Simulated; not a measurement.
Entries from a set of simulations; values are calculated unless marked as measured.

SrPdN (built on the sites of a database entry of BaAsPd): phonons and vibrational spectra. It takes space group P-6m2 (No. 187, hexagonal). The conventional cell has a = 3.771 Å, b = 3.771 Å, c = 4.061 Å, α = 90.00°, β = 90.00°, γ = 120.00°. Nearest to Sr lie 6 N at 2.98 Å and 6 Pd at 2.98 Å. N has 3 Pd at 2.18 Å and 6 Sr at 2.98 Å nearest. Pd has 3 N at 2.18 Å nearest. Farther neighbours and most contacts between anions are not listed. The calculation used DFT PBE+D3(BJ), scalar-relativistic, plane waves, PAW, with cutoff 420 eV, 15×15×12 k-mesh, 3×3×4 q-mesh, Methfessel-Paxton occupations, smearing width 0.2 eV in one of its runs. The space group after relaxation (within 0.01 Å) is P-6m2 and the volume per atom is 16.7 Å³. The electronic character is no gap on this mesh and the highest optical mode at the zone centre (no LO-TO term) is 316 cm⁻¹. The lowest optical zone-centre mode is -69.6 cm⁻¹, the lowest mode on the q mesh (acoustic modes at Γ apart) is -129 cm⁻¹ and the highest frequency on the path or at a solved wavevector is 371 cm⁻¹. For “imaginary modes on the 3×3×4 q mesh” the answer is yes. It took 5 runs, 10 min in all on 8 threads of Arm Neoverse V2, shared host (the runs of this entry). Modes are clearly imaginary (beyond 10i cm⁻¹) at 6 of the 9 irreducible wavevectors, most at q = (0.333, 0.333, 0) (129.1i cm⁻¹), so this structure is not a minimum of the energy. The optical modes at Γ span -70 to 316 cm⁻¹ (negative means imaginary). The structure was built from a prototype and need not be the compound's stable phase. The program's warnings: eigensolver not converged and vibrations at or below zero. With no gap, or one that is small against the smearing, the frequencies hang on the k mesh and the smearing, most of all near Kohn anomalies. The phonon runs are without spin polarisation, although the cell has an odd electron count. A phonon run warned that its eigensolver left some bands unconverged in a pass. In the phonons the program treats the change of the C6 weights of the dispersion term with coordination only in part. The starting cell was built on a prototype and not taken from a measurement, so the phase need not exist. These are harmonic frequencies at zero temperature: anharmonic shifts, linewidths and thermal expansion are left out.

[Hosts, paths, dates, database ids (printed as entryN), source tags and the programs' standing remarks are cut or masked in the printed files.]
